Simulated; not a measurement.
# How settings change the result for Zr2CO2 MXene, 4 layers (80 atoms), part 3 of 3

One fixed geometry of Zr2CO2 MXene, 4 layers (80 atoms) is solved on a ladder of settings. A setting counts as converged where the r.m.s. difference of forces stays under 1 % of the r.m.s. force.

Kohn-Sham DFT, PBE+D4, PAW (set soft_2), plane waves.

The cell: 16 C, 32 Zr and 32 O. The cell is under 6 Å thick along two periodic directions. Beside vacuum, support functions can miss their usual error bounds without a warning.

So far. Step 5 (Functional LDA (no dispersion)): Forces differ from the reference by 176 meV/Å r.m.s., 42 % of their size; the gap by -0.064 eV. Step 6 (Γ point alone): Forces differ from the reference by 175 meV/Å r.m.s., 42 % of their size, far over a tolerance of 1 %; the energy by +224 meV/atom and the gap by -0.28 eV. The setting is coarser than the default on purpose.

### 9. Structure statistics

Bonds and neighbours are counted at the geometry of the runs.

Normalised to the volume that the atoms fill. g(r), total and by pair (bins of 0.2 Å):

```csv
r (Å),total,O-O,O-Zr,O-C,Zr-Zr,Zr-C,C-C
2.10,2.88,0.00,9.00,0.00,0.00,0.00,0.00
2.30,2.19,0.00,0.09,0.00,0.00,13.50,0.00
2.50,0.24,0.00,0.00,0.00,0.00,1.50,0.00
2.70,0.00,0.00,0.00,0.00,0.00,0.00,0.00
2.90,0.28,0.43,0.00,1.30,0.00,0.00,0.00
3.10,1.28,0.00,0.00,8.00,0.00,0.00,0.00
3.30,3.60,8.30,0.00,0.00,11.00,0.00,13.10
3.50,0.18,0.45,0.00,0.00,0.23,0.00,1.81
3.70,0.50,0.51,1.29,0.00,0.00,0.00,0.00
3.90,0.46,0.00,1.45,0.00,0.00,0.00,0.00
4.10,1.47,0.85,1.67,0.00,0.00,4.97,0.00
4.30,0.00,0.00,0.00,0.00,0.00,0.00,0.00
4.50,1.05,0.36,1.03,4.14,0.00,0.00,0.00
4.70,0.34,0.00,0.00,0.00,2.14,0.00,0.00
4.90,1.09,1.03,2.71,0.00,0.33,0.00,0.00
5.10,0.64,0.94,1.51,0.03,0.00,0.00,0.00
5.30,2.34,1.01,3.09,0.99,0.49,5.95,0.00
5.50,0.10,0.11,0.14,0.00,0.24,0.00,0.00
5.70,1.19,0.21,0.52,6.21,0.00,0.00,0.00
5.90,1.56,2.71,0.00,0.39,5.40,0.00,4.96
6.10,0.35,1.33,0.28,0.07,0.00,0.19,0.00
6.30,0.30,0.00,0.00,0.66,0.53,0.72,0.00
6.50,0.24,0.17,0.40,0.00,0.17,0.34,0.00
6.70,1.32,2.47,0.48,1.27,2.00,0.62,3.69
6.90,1.05,1.92,2.10,0.00,0.15,0.30,0.00
7.10,1.38,0.00,2.23,0.56,0.28,3.31,0.00
7.30,0.51,0.31,0.29,1.89,0.10,0.26,0.26
7.50,0.90,0.27,0.23,1.73,2.02,1.00,0.51
```

Bonds by pair of elements; cutoffs follow the first minimum of g(r), held within bounds set by covalent radii, and pairs that aren't listed don't count as bonded:

```csv
pair A-B,cutoff (Å),bonds,mean length (Å),spread (Å),shortest (Å),B about A,A about B
O-Zr,2.82,96,2.16,0.015,2.12,3,3
Zr-C,2.81,96,2.38,0.015,2.35,3,6
```

How many atoms have how many bonded neighbours:

| element | mean | 3 | 6 |
| --- | --- | --- | --- |
| C | 6 | 0 | 16 |
| O | 3 | 32 | 0 |
| Zr | 6 | 0 | 32 |

Bond angles, per cent of each kind in bins of 5°:

```csv
angle (°),C-Zr-O,Zr-C-Zr,C-Zr-C,O-Zr-O,Zr-O-Zr
80–85,66.7,0.0,0.0,0.0,0.0
85–90,0.0,38.8,33.3,0.0,0.0
90–95,0.0,41.2,66.7,0.0,0.0
95–100,0.0,0.0,0.0,0.0,0.0
100–105,0.0,0.0,0.0,100.0,100.0
105–110,0.0,0.0,0.0,0.0,0.0
110–115,0.0,0.0,0.0,0.0,0.0
115–120,0.0,0.0,0.0,0.0,0.0
120–125,0.0,0.0,0.0,0.0,0.0
125–130,0.0,0.0,0.0,0.0,0.0
130–135,0.0,0.0,0.0,0.0,0.0
135–140,0.0,0.0,0.0,0.0,0.0
140–145,0.0,0.0,0.0,0.0,0.0
145–150,0.0,0.0,0.0,0.0,0.0
150–155,0.0,0.0,0.0,0.0,0.0
155–160,0.0,0.0,0.0,0.0,0.0
160–165,0.0,0.0,0.0,0.0,0.0
165–170,9.4,0.0,0.0,0.0,0.0
170–175,24.0,0.0,0.0,0.0,0.0
175–180,0.0,20.0,0.0,0.0,0.0
```

Bond angles (no mean is given where the spread exceeds 20°):

```
  angle  count  mean (°)  spread (°)
 C-Zr-O    288         -           -
Zr-C-Zr    240         -           -
 C-Zr-C     96      90.3         0.5
 O-Zr-O     96       103         0.6
Zr-O-Zr     96       103         0.6
```

With the cutoffs above, all C atoms have 6, all O atoms have 3 and all Zr atoms have 6 bonded neighbours.

The surroundings of Zr52, which bears the longest force, nearest first, numbered as they follow in the input and with coordinates relative to it.

```
atom      x      y      z  distance (Å)  bonds  Löwdin charge (e)     Fx     Fy  Fz (eV/Å)
Zr52   0.00   0.00   0.00          0.00      6               1.19   0.31  -0.16       1.24
 O44  -1.66  -0.97   0.95          2.15      3              -0.65  -0.09  -0.02      -0.80
 O59   0.02   1.95   0.95          2.16      3              -0.65  -0.09   0.03      -0.75
 O54   1.71  -0.96   0.94          2.17      3              -0.65  -0.05  -0.09      -0.75
 C51   0.03  -1.95  -1.35          2.37      6              -0.92  -0.12  -0.07      -0.15
 C56  -1.68   0.99  -1.35          2.37      6              -0.92  -0.02  -0.09      -0.01
 C46   1.70   0.97  -1.35          2.38      6              -0.92   0.13   0.03      -0.03
Zr43  -1.68  -0.98  -2.70          3.33      6               1.19  -0.03  -0.17      -1.25
Zr58   0.00   1.94  -2.72          3.34      6               1.19   0.37  -0.03      -1.04
Zr53   1.70  -0.99  -2.71          3.35      6               1.19  -0.01   0.22      -0.94
```

The column of bonds counts only the pairs O-Zr within 2.82 Å, Zr-C within 2.81 Å; other neighbours, such as metal atoms beside each other in a compound, aren't counted, and periodic images can show an atom twice.

### 10. Outcome

```
free energy per atom                             : -1952.0645 eV/atom
r.m.s. force component                           : 0.4222 eV/Å
gap (highest filled to lowest empty level) : 0.8014 eV
potential in mid-vacuum, over the Fermi level    : 5.014 eV
wall time of the 5 DFT runs                      : 18 min
```

In words: No finished run tests a higher cutoff or a denser k-mesh on its own, so convergence there is open. Of the numerical variants, support functions medium (0.20 %) stays within 1 % of the reference; cutoff 300 eV (6.5 %) and Γ point alone (42 %) lie over 1 %. The change to functional LDA (no dispersion) moves the forces by 176 meV/Å r.m.s. (42 %). At 80 atoms the run with support functions medium takes roughly 2.8 times the time of plane waves (whose run also made extra analyses, so the like-for-like ratio is larger), in 19 SCF cycles against 12. In energy the support functions at preset levels lie below plane waves at 420 eV. Their grid holds more waves than that cutoff, so part of the difference is likely the reference's own basis error.

The highest filled and lowest empty levels differ by 0.801 eV on the run's k-points; the mesh holds the band edges only if they fold onto it, so the gap at this level can be narrower or closed, while semilocal functionals tend to narrow gaps against experiment. The potential stands 5.40 eV above the highest filled level over the upper face and 5.43 eV under the lower one, a reading of the ionisation potential at this level on the run's k-points, but a rough one: there is no dipole correction, and the values are taken inside the vacuum, not at the faces. With the cutoffs above, all C atoms have 6, all O atoms have 3 and all Zr atoms have 6 bonded neighbours.

Caveats: The geometry was built by rule and isn't relaxed at this level: its force components are 0.42 eV/Å r.m.s.

Measured cost of this study's runs, whether or not they are used above (Zr2CO2, 80 atoms), all on 4 threads of Arm Neoverse V1, shared host:

| run | level | k-mesh | cutoff | wall time |
| --- | --- | --- | --- | --- |
| SCF and DOS | PBE+D4 | 2×2×1 | 420 eV | 3.2 min |
| SCF | PBE+D4, medium-accuracy support functions | 2×2×1 | 464 eV | 9.3 min |
| SCF and DOS (altered settings) | PBE+D4 | 2×2×1 | 300 eV | 2 min |
| SCF and DOS | LDA | 2×2×1 | 420 eV | 3.1 min |
| SCF and DOS (altered settings) | PBE+D4 | 1×1×1 | 420 eV | 34 s |

[Logs are printed without paths, hosts, clocks, repeated set-up lines and the standing remarks that a program may print on its own settings, such as how far it seeks lower states.]

[Hosts, paths, dates, database ids (printed as entryN), source tags and the programs' standing remarks are cut or masked in the printed files.]
